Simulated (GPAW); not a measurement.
# naphthalene-2,6-dithiol between two Cu chains: a series of junctions

Wanted: the trend of the zero-bias conductance over a family of junctions, naphthalene-2,6-dithiol between two Cu chains.

Program: GPAW 26.7.0. Level of theory: GPAW LCAO, PAW setups; Landauer transmission from Green's functions with principal layers (ASE), zero bias. Results are calculated unless marked as measured.

### Step 1. The starting structure

The cell holds 28 atoms: 10 Cu, 2 S, 6 H and 10 C. Cell: a = 12.030 Å, b = 9.000 Å, c = 33.897 Å, α = 90.0°, β = 90.0°, γ = 90.0°. Regions: left lead, 5 atoms (5 Cu); channel, 18 atoms (2 S, 6 H and 10 C); right lead, 5 atoms (5 Cu). Vacuum lies along a and b. The structure is stacked along c, and the current runs across the ab planes.

### Step 2. Member of the series, box 12 × 9 Å, bond direction share 0

Each member tilts the metal-anchor bond further from the wire's axis (share 0) towards the direction that the anchor's hydrogen or lone pair had (share 1); basis and functional stay.

run.py reads:

```python
import json
import numpy as np
from ase import Atoms
from ase.transport.calculators import TransportCalculator
from gpaw import GPAW, FermiDirac
from gpaw.lcao.tools import get_lcao_hamiltonian
from scipy.linalg import eigh

# The junction with lead layers at both ends, along the third cell vector
device = Atoms(
    ['Cu', 'Cu', 'Cu', 'Cu', 'Cu', 'S', 'H', 'C', 'H', 'C', 'C', 'C', 'C', 'H', 'H', 'C', 'C', 'C', 'C', 'H', 'C', 'H', 'S', 'Cu', 'Cu', 'Cu', 'Cu', 'Cu'],
    positions=[
        [6.01505, 4.50000, 1.15000],
        [6.01505, 4.50000, 3.45000],
        [6.01505, 4.50000, 5.75000],
        [6.01505, 4.50000, 8.05000],
        [6.01505, 4.50000, 10.35000],
        [6.01505, 4.50000, 12.66000],
        [8.41552, 4.49319, 14.27578],
        [6.26005, 4.50752, 14.42250],
        [4.15718, 4.49493, 14.89254],
        [7.55474, 4.49935, 14.94063],
        [5.16774, 4.50358, 15.29516],
        [7.75988, 4.49927, 16.32267],
        [5.35810, 4.50325, 16.68778],
        [8.78009, 4.49400, 16.70067],
        [3.25000, 4.49399, 17.19614],
        [6.67199, 4.50325, 17.20902],
        [4.27020, 4.49927, 17.57413],
        [6.86234, 4.50358, 18.60164],
        [4.47535, 4.49935, 18.95618],
        [7.87291, 4.49493, 19.00426],
        [5.77004, 4.50752, 19.47431],
        [3.61457, 4.49319, 19.62102],
        [6.01505, 4.50000, 21.23680],
        [6.01505, 4.50000, 23.54680],
        [6.01505, 4.50000, 25.84680],
        [6.01505, 4.50000, 28.14680],
        [6.01505, 4.50000, 30.44680],
        [6.01505, 4.50000, 32.74680]],
    cell=[[12.03009, 0.0, 0.0], [0.0, 9.0, 0.0], [0.0, 0.0, 33.8968]],
    pbc=True)

# One principal layer of the lead: the first 3 atoms of the device
lead = Atoms(
    ['Cu', 'Cu', 'Cu'],
    positions=[
        [6.01505, 4.50000, 1.15000],
        [6.01505, 4.50000, 3.45000],
        [6.01505, 4.50000, 5.75000]],
    cell=[[12.03009, 0.0, 0.0], [0.0, 9.0, 0.0], [0.0, 0.0, 6.9]],
    pbc=True)

settings = dict(mode='lcao', basis='dzp', xc='PBE', h=0.2,
                occupations=FermiDirac(0.1), maxiter=250,
                mixer=dict(beta=0.1, nmaxold=8, weight=100.0),
                convergence=dict(density=0.0001))
energies = np.arange(-2, 2 + 1e-9, 0.05)
eta = 0.0001
n1, n2 = 1, 1
# k and -k transmit alike, so half of the mesh across the current serves
mesh = [(i, j) for i in range(n1) for j in range(n2) if (i, j) <= (-i % n1, -j % n2)]
weights = np.array([1 if (i, j) == (-i % n1, -j % n2) else 2 for i, j in mesh]) / (n1 * n2)

# [... helper functions left out ...]
fermi_lead = ground_state(lead, (1, 1, 16), 'lead.txt')
fermi_device = ground_state(device, (1, 1, 3), 'device.txt')
# [... loop over the mesh left out, but for ...]
        # Shift the lead onto the potential of the device's first layer
        shift = ((H[:, 0, 0] - H0[:, 0, 0]) / S0[0, 0]).real.mean()
# [...]
kT = 8.617333e-5 * 300
bias = [0.1, 0.2, 0.5, 1.0, 1.5, 2.0]
# [... integrals and printing left out ...]
```

Launch:

```console
> OMP_NUM_THREADS=1 OPENBLAS_NUM_THREADS=1 python run.py
```

What it wrote:

```text
basis functions: device 336, principal layer 45
Fermi level: lead -3.8810 eV, device -3.7915 eV; lead shifted by -0.0112 eV
largest coupling past the next layer 4.59e-05 eV, largest misfit of the first layer 0.065 eV
  E-E_F (eV)   T (one spin)  [channel counts left out]
    -2.000    1.0120e-03
    -1.950    9.9569e-04
    -1.900    9.6434e-04
    -1.850    8.6125e-04
    -1.800    3.0504e-05
    -1.750    1.1336e-03
    -1.700    1.2404e-01
    -1.650    1.0285e-01
    -1.600    9.3536e-02
    -1.550    8.4010e-02
    -1.500    6.8377e-02
    -1.450    4.7080e-02
    -1.400    2.3985e-02
    -1.350    4.1757e-03
    -1.300    2.1541e-02
    -1.250    6.8936e-01
[...]
1.650    1.3579e-07
     1.700    9.6371e-09
     1.750    3.3966e-08
     1.800    2.3029e-07
     1.850    6.2352e-07
     1.900    1.2424e-06
     1.950    2.1202e-06
     2.000    3.2953e-06
conductance at 300 K: 0.00052398 G0 a cell; thermopower 588.3 uV/K
current from the zero-bias T(E) at 0.1 V: 0.0069642 uA
current from the zero-bias T(E) at 0.2 V: 0.046069 uA
current from the zero-bias T(E) at 0.5 V: 1.8163 uA
current from the zero-bias T(E) at 1.0 V: 12.626 uA
current from the zero-bias T(E) at 1.5 V: 30.792 uA
current from the zero-bias T(E) at 2.0 V: 41.771 uA
```

It took 85 s on 1 thread of Intel Xeon Platinum 8488C (Sapphire Rapids), shared host; peak memory 1.3 GiB.

Numbers from this step:

```yaml
conductance: 5.24e-4 G₀
largest_coupling_past_the_next_principal_layer: 4.59e-5 eV
largest_misfit_of_the_first_principal_layer: 0.06480 eV
shift_that_aligns_the_lead: -0.01125 eV
basis_functions_of_the_junction: 336
basis_functions_of_a_principal_layer: 45
transmission_at_the_fermi_level_one_spin: 1.91e-5
```

One spin. Table of transmission, zone mean by energy, zero at the Fermi level:

```csv
energy (eV),"transmission, zone mean"
-2.00,0.00101
-1.85,8.6e-4
-1.70,0.124
-1.60,0.0935
-1.45,0.0471
-1.30,0.0215
-1.25,0.689
-1.15,0.312
-1.05,0.251
-0.90,0.467
-0.75,0.915
-0.65,0.999
-0.60,0.978
-0.50,0.852
-0.35,0.483
-0.20,0.241
-0.05,1.1e-5
0.00,1.9e-5
0.05,1.8e-5
0.20,2.8e-5
0.35,2.6e-5
0.50,2.2e-5
0.60,1.9e-5
0.75,1.6e-5
0.90,1.2e-5
1.05,8.7e-6
1.15,6.6e-6
1.30,4.0e-6
1.45,1.8e-6
1.60,3.9e-7
1.70,9.6e-9
1.85,6.2e-7
2.00,3.3e-6
```

Not self-consistent under bias; the bias window is split evenly. The current through one cell, from the zero-bias transmission by bias:

```csv
bias (V),"current through one cell, from the zero-bias transmission (μA)"
0.100,0.00696
0.200,0.0461
0.500,1.82
1.000,12.6
1.500,30.8
2.000,41.8
```

The transmission of the three most open eigenchannels by energy, zero at the Fermi level:

```csv
energy (eV),channel 1,channel 2,channel 3
-2.00,0.00101,0,0
-1.90,9.6e-4,0,0
-1.80,3.0e-5,1.4e-8,4.3e-9
-1.70,0.123,0.00116,3.0e-4
-1.55,0.0825,0.00118,3.2e-4
-1.45,0.0457,0.00109,2.9e-4
-1.35,0.00316,7.9e-4,2.2e-4
-1.25,0.689,1.9e-4,1.8e-4
-1.15,0.312,2.1e-4,1.1e-4
-1.05,0.250,2.8e-4,8.2e-5
-0.90,0.467,6.9e-4,6.7e-5
-0.80,0.781,0.00137,6.8e-5
-0.70,0.982,0.00239,8.0e-5
-0.60,0.975,0.00337,1.0e-4
-0.50,0.847,0.00459,1.2e-4
-0.40,0.602,0.00756,1.3e-4
-0.25,0.288,0.0168,9.5e-5
-0.15,0.0554,0.0369,5.5e-5
-0.05,1.1e-5,4.2e-11,0
0.00,1.9e-5,9.7e-12,0
0.05,1.8e-5,4.8e-11,0
0.15,2.9e-5,0,0
0.25,2.8e-5,0,0
0.40,2.5e-5,0,0
0.50,2.2e-5,0,0
0.60,1.9e-5,0,0
0.70,1.7e-5,0,0
0.80,1.4e-5,0,0
0.90,1.2e-5,0,0
1.05,8.7e-6,0,0
1.15,6.6e-6,0,0
1.25,4.8e-6,0,0
1.35,3.2e-6,0,0
1.45,1.8e-6,0,0
1.55,7.7e-7,0,0
1.70,9.6e-9,0,0
1.80,2.3e-7,0,0
1.90,1.2e-6,0,0
2.00,3.3e-6,0,0
```

At -0.1 eV T drops to or jumps from 8.9e-8 where the lead's channel count changes: a band edge of the lead lies in the thermal window, and enters the average. Couplings past the next layer reach 4.6e-5 eV, small enough to drop; the matrix elements of the cell's first layer differ from the bulk lead's by up to 0.065 eV. That layer keeps its own values in the calculation, and only beyond it is the lead taken as perfect. The Fermi levels of lead and junction count from different zeros of potential, one for each periodic cell; with both set to zero, the small remaining shift is what aligns them. By hand: G = 5.24e-4 × 77.48 μS = 0.0406 μS, a resistance of 24631 kΩ; at 0.1 V a linear junction would pass 0.00406 μA, and the integral over the bias window gives 0.00696 μA.

### Step 3. Member of the series, box 12.1 × 9 Å: share of the anchor's own bond direction = 0.25

System of this step: naphthalene-2,6-dithiol between two Cu chains. The cell holds 28 atoms: 10 Cu, 2 S, 10 C and 6 H. Its edges and angles: a = 12.052 Å, b = 9.000 Å, c = 33.712 Å, α = 90.0°, β = 90.0°, γ = 90.0°. Regions: left lead, 5 atoms (5 Cu); channel, 18 atoms (2 S, 10 C and 6 H); right lead, 5 atoms (5 Cu). Vacuum lies along a and b. The structure is stacked along c, and the current runs across the ab planes.

run.py reads:

```python
import json
import numpy as np
from ase import Atoms
from ase.transport.calculators import TransportCalculator
from gpaw import GPAW, FermiDirac
from gpaw.lcao.tools import get_lcao_hamiltonian
from scipy.linalg import eigh

# The junction with lead layers at both ends, along the third cell vector
device = Atoms(
    ['Cu', 'Cu', 'Cu', 'Cu', 'Cu', 'S', 'C', 'H', 'H', 'C', 'C', 'C', 'C', 'H', 'H', 'C', 'C', 'C', 'C', 'H', 'H', 'C', 'S', 'Cu', 'Cu', 'Cu', 'Cu', 'Cu'],
    positions=[
        [6.02612, 4.50000, 1.15000],
        [6.02612, 4.50000, 3.45000],
        [6.02612, 4.50000, 5.75000],
        [6.02612, 4.50000, 8.05000],
        [6.02612, 4.50000, 10.35000],
        [5.64847, 4.94931, 12.58419],
        [5.55963, 4.94179, 14.36141],
        [3.39961, 4.95612, 14.40508],
        [7.69572, 4.95438, 14.64445],
        [4.31559, 4.94996, 14.99155],
        [6.72454, 4.94573, 15.13450],
        [4.23295, 4.95004, 16.38629],
        [6.65756, 4.94606, 16.53847],
        [3.25000, 4.95531, 16.85266],
        [8.80223, 4.95532, 16.85921],
        [5.39468, 4.94606, 17.17339],
        [7.81928, 4.95004, 17.32557],
        [5.32770, 4.94573, 18.57736],
        [7.73664, 4.94996, 18.72031],
        [4.35651, 4.95438, 19.06741],
        [8.65262, 4.95612, 19.30678],
        [6.49261, 4.94179, 19.35045],
        [6.40376, 4.94931, 21.12767],
        [6.02612, 4.50000, 23.36186],
        [6.02612, 4.50000, 25.66186],
        [6.02612, 4.50000, 27.96186],
        [6.02612, 4.50000, 30.26186],
        [6.02612, 4.50000, 32.56186]],
    cell=[[12.05223, 0.0, 0.0], [0.0, 9.0, 0.0], [0.0, 0.0, 33.71186]],
    pbc=True)

# One principal layer of the lead: the first 3 atoms of the device
lead = Atoms(
    ['Cu', 'Cu', 'Cu'],
    positions=[
        [6.02612, 4.50000, 1.15000],
        [6.02612, 4.50000, 3.45000],
        [6.02612, 4.50000, 5.75000]],
    cell=[[12.05223, 0.0, 0.0], [0.0, 9.0, 0.0], [0.0, 0.0, 6.9]],
    pbc=True)

settings = dict(mode='lcao', basis='dzp', xc='PBE', h=0.2,
                occupations=FermiDirac(0.1), maxiter=250,
                mixer=dict(beta=0.1, nmaxold=8, weight=100.0),
                convergence=dict(density=0.0001))
energies = np.arange(-2, 2 + 1e-9, 0.05)
eta = 0.0001
n1, n2 = 1, 1
# k and -k transmit alike, so half of the mesh across the current serves
mesh = [(i, j) for i in range(n1) for j in range(n2) if (i, j) <= (-i % n1, -j % n2)]
weights = np.array([1 if (i, j) == (-i % n1, -j % n2) else 2 for i, j in mesh]) / (n1 * n2)

# [... helper functions left out ...]
fermi_lead = ground_state(lead, (1, 1, 16), 'lead.txt')
fermi_device = ground_state(device, (1, 1, 3), 'device.txt')
# [... loop over the mesh left out, but for ...]
        # Shift the lead onto the potential of the device's first layer
        shift = ((H[:, 0, 0] - H0[:, 0, 0]) / S0[0, 0]).real.mean()
# [...]
kT = 8.617333e-5 * 300
bias = [0.1, 0.2, 0.5, 1.0, 1.5, 2.0]
# [... integrals and printing left out ...]
```

What it wrote:

```text
basis functions: device 336, principal layer 45
Fermi level: lead -3.8821 eV, device -3.7957 eV; lead shifted by -0.0140 eV
largest coupling past the next layer 4.59e-05 eV, largest misfit of the first layer 0.064 eV
  E-E_F (eV)   T (one spin)  [channel counts left out]
    -2.000    1.3404e-02
    -1.950    1.9407e-02
    -1.900    3.1650e-02
    -1.850    6.4090e-02
    -1.800    2.8198e-01
    -1.750    6.6444e-01
    -1.700    4.0673e-01
    -1.650    2.1456e-01
    -1.600    1.6440e-01
    -1.550    1.4150e-01
    -1.500    1.1653e-01
    -1.450    8.4201e-02
    -1.400    4.8279e-02
    -1.350    1.4302e-02
    -1.300    6.7342e-03
    -1.250    3.0649e-01
[...]
1.650    5.0505e-04
     1.700    5.3449e-04
     1.750    5.7266e-04
     1.800    6.2258e-04
     1.850    6.8892e-04
     1.900    7.7924e-04
     1.950    9.0658e-04
     2.000    1.0951e-03
conductance at 300 K: 0.13719 G0 a cell; thermopower -122.3 uV/K
current from the zero-bias T(E) at 0.1 V: 1.1262 uA
current from the zero-bias T(E) at 0.2 V: 2.1567 uA
current from the zero-bias T(E) at 0.5 V: 5.4924 uA
current from the zero-bias T(E) at 1.0 V: 16.588 uA
current from the zero-bias T(E) at 1.5 V: 34.459 uA
current from the zero-bias T(E) at 2.0 V: 42.901 uA
```

Wall time 89 s (1 thread); peak memory 1.3 GiB.

This step gave:

| Property | Result |
| --- | --- |
| conductance | 0.1372 G₀ |
| largest misfit of the first principal layer | 0.06388 eV |
| shift that aligns the lead | -0.01400 eV |
| transmission at the Fermi level (one spin) | 0.03397 |

One spin. The transmission, zone mean by energy, zero at the Fermi level:

```csv
energy (eV),"transmission, zone mean"
-2.00,0.0134
-1.90,0.0316
-1.80,0.282
-1.75,0.664
-1.70,0.407
-1.55,0.141
-1.45,0.0842
-1.35,0.0143
-1.25,0.306
-1.20,0.946
-1.15,0.563
-1.05,0.633
-0.90,0.319
-0.80,0.726
-0.70,0.991
-0.60,0.951
-0.50,0.833
-0.40,0.618
-0.25,0.342
-0.15,0.505
-0.05,0.00737
0.00,0.0340
0.05,0.970
0.15,0.0116
0.25,0.00361
0.40,0.00154
0.50,0.00109
0.60,8.5e-4
0.70,7.0e-4
0.80,6.0e-4
0.90,5.3e-4
1.05,4.7e-4
1.15,4.5e-4
1.25,4.4e-4
1.35,4.3e-4
1.45,4.4e-4
1.55,4.6e-4
1.70,5.3e-4
1.80,6.2e-4
1.90,7.8e-4
2.00,0.00110
```

Not self-consistent under bias; the bias window is split evenly. Current through one cell, from the zero-bias transmission against bias:

```csv
bias (V),"current through one cell, from the zero-bias transmission (μA)"
0.100,1.13
0.200,2.16
0.500,5.49
1.000,16.6
1.500,34.5
2.000,42.9
```

The transmission of the three most open eigenchannels by energy, zero at the Fermi level:

```csv
energy (eV),channel 1,channel 2,channel 3
-2.000,0.0134,0,0
-1.800,0.282,7.7e-12,1.9e-12
-1.600,0.163,0.00138,4.0e-4
-1.400,0.0467,0.00129,3.2e-4
-1.200,0.946,2.6e-4,2.3e-4
-1.000,5.6e-4,1.3e-4,7.0e-6
-0.800,0.725,8.1e-4,9.3e-5
-0.600,0.948,0.00275,1.3e-4
-0.400,0.611,0.00676,1.5e-4
-0.200,0.237,0.0211,1.0e-4
0.000,0.0340,0,0
0.200,0.00580,0,0
0.400,0.00154,0,0
0.600,8.5e-4,0,0
0.800,6.0e-4,0,0
1.000,4.9e-4,0,0
1.200,4.4e-4,0,0
1.400,4.4e-4,0,0
1.600,4.8e-4,0,0
1.800,6.2e-4,0,0
2.000,0.00110,0,0
```

The conductance, 0.137 G₀, lies a factor of 262 above that of the member before. At -0.1 eV T drops to or jumps from 0.00262 where the lead's channel count changes: a band edge of the lead lies in the thermal window, and enters the average.

### Step 4. Junction, box 12.3 × 9 Å: share of the anchor's own bond direction = 0.5

System of this step: naphthalene-2,6-dithiol between two Cu chains. The cell holds 28 atoms: 10 Cu, 2 S, 10 C and 6 H. Its edges and angles: a = 12.319 Å, b = 9.000 Å, c = 32.834 Å, α = 90.0°, β = 90.0°, γ = 90.0°. Regions: left lead, 5 atoms (5 Cu); channel, 18 atoms (2 S, 10 C and 6 H); right lead, 5 atoms (5 Cu). Vacuum lies along a and b. The structure is stacked along c, and the current runs across the ab planes.

run.py reads:

```python
import json
import numpy as np
from ase import Atoms
from ase.transport.calculators import TransportCalculator
from gpaw import GPAW, FermiDirac
from gpaw.lcao.tools import get_lcao_hamiltonian
from scipy.linalg import eigh

# The junction with lead layers at both ends, along the third cell vector
device = Atoms(
    ['Cu', 'Cu', 'Cu', 'Cu', 'Cu', 'S', 'C', 'H', 'H', 'C', 'C', 'C', 'H', 'C', 'C', 'H', 'C', 'C', 'C', 'H', 'H', 'C', 'S', 'Cu', 'Cu', 'Cu', 'Cu', 'Cu'],
    positions=[
        [6.15975, 4.50000, 1.15000],
        [6.15975, 4.50000, 3.45000],
        [6.15975, 4.50000, 5.75000],
        [6.15975, 4.50000, 8.05000],
        [6.15975, 4.50000, 10.35000],
        [5.25610, 5.50255, 12.22468],
        [5.38799, 5.49503, 13.99923],
        [7.54269, 5.50762, 14.01561],
        [3.25000, 5.50936, 14.31000],
        [6.63965, 5.49897, 14.62213],
        [4.23155, 5.50320, 14.77854],
        [6.74702, 5.49930, 16.02360],
        [8.91491, 5.50855, 16.07632],
        [4.32223, 5.50328, 16.17278],
        [7.99726, 5.50328, 16.66081],
        [3.40459, 5.50855, 16.75727],
        [5.57247, 5.49930, 16.80999],
        [8.08794, 5.50320, 18.05505],
        [5.67984, 5.49897, 18.21146],
        [9.06949, 5.50936, 18.52359],
        [4.77680, 5.50762, 18.81798],
        [6.93150, 5.49503, 18.83436],
        [7.06339, 5.50255, 20.60891],
        [6.15975, 4.50000, 22.48359],
        [6.15975, 4.50000, 24.78359],
        [6.15975, 4.50000, 27.08359],
        [6.15975, 4.50000, 29.38359],
        [6.15975, 4.50000, 31.68359]],
    cell=[[12.3195, 0.0, 0.0], [0.0, 9.0, 0.0], [0.0, 0.0, 32.83359]],
    pbc=True)

# One principal layer of the lead: the first 3 atoms of the device
lead = Atoms(
    ['Cu', 'Cu', 'Cu'],
    positions=[
        [6.15975, 4.50000, 1.15000],
        [6.15975, 4.50000, 3.45000],
        [6.15975, 4.50000, 5.75000]],
    cell=[[12.3195, 0.0, 0.0], [0.0, 9.0, 0.0], [0.0, 0.0, 6.9]],
    pbc=True)

settings = dict(mode='lcao', basis='dzp', xc='PBE', h=0.2,
                occupations=FermiDirac(0.1), maxiter=250,
                mixer=dict(beta=0.1, nmaxold=8, weight=100.0),
                convergence=dict(density=0.0001))
energies = np.arange(-2, 2 + 1e-9, 0.05)
eta = 0.0001
n1, n2 = 1, 1
# k and -k transmit alike, so half of the mesh across the current serves
mesh = [(i, j) for i in range(n1) for j in range(n2) if (i, j) <= (-i % n1, -j % n2)]
weights = np.array([1 if (i, j) == (-i % n1, -j % n2) else 2 for i, j in mesh]) / (n1 * n2)

# [... helper functions left out ...]
fermi_lead = ground_state(lead, (1, 1, 16), 'lead.txt')
fermi_device = ground_state(device, (1, 1, 3), 'device.txt')
# [... loop over the mesh left out, but for ...]
        # Shift the lead onto the potential of the device's first layer
        shift = ((H[:, 0, 0] - H0[:, 0, 0]) / S0[0, 0]).real.mean()
# [...]
kT = 8.617333e-5 * 300
bias = [0.1, 0.2, 0.5, 1.0, 1.5, 2.0]
# [... integrals and printing left out ...]
```

What it wrote:

```text
basis functions: device 336, principal layer 45
Fermi level: lead -3.8949 eV, device -3.7781 eV; lead shifted by -0.0227 eV
largest coupling past the next layer 4.59e-05 eV, largest misfit of the first layer 0.046 eV
  E-E_F (eV)   T (one spin)  [channel counts left out]
    -2.000    6.8915e-02
    -1.950    7.8344e-02
    -1.900    8.6622e-02
[...]
1.950    8.6058e-03
     2.000    1.0579e-02
conductance at 300 K: 0.4073 G0 a cell; thermopower -11.45 uV/K
current from the zero-bias T(E) at 0.1 V: 2.7206 uA
current from the zero-bias T(E) at 0.2 V: 4.0343 uA
current from the zero-bias T(E) at 0.5 V: 6.8256 uA
current from the zero-bias T(E) at 1.0 V: 21.589 uA
current from the zero-bias T(E) at 1.5 V: 40.674 uA
current from the zero-bias T(E) at 2.0 V: 55.924 uA
```

The job ended after 89 s (1 thread; peak memory 1.3 GiB).

The conductance, 0.407 G₀, lies 197 % above that of the member before. At -0.15 eV T drops to or jumps from 0.00150 where the lead's channel count changes: a band edge of the lead lies in the thermal window, and enters the average.

(Part 1 of 2 ends here.)

[Logs are printed without paths, hosts, clocks, repeated set-up lines and the standing remarks that a program may print on its own settings, such as how far it seeks lower states.]

[Hosts, paths, dates, database ids (printed as entryN), source tags and the programs' standing remarks are cut or masked in the printed files.]
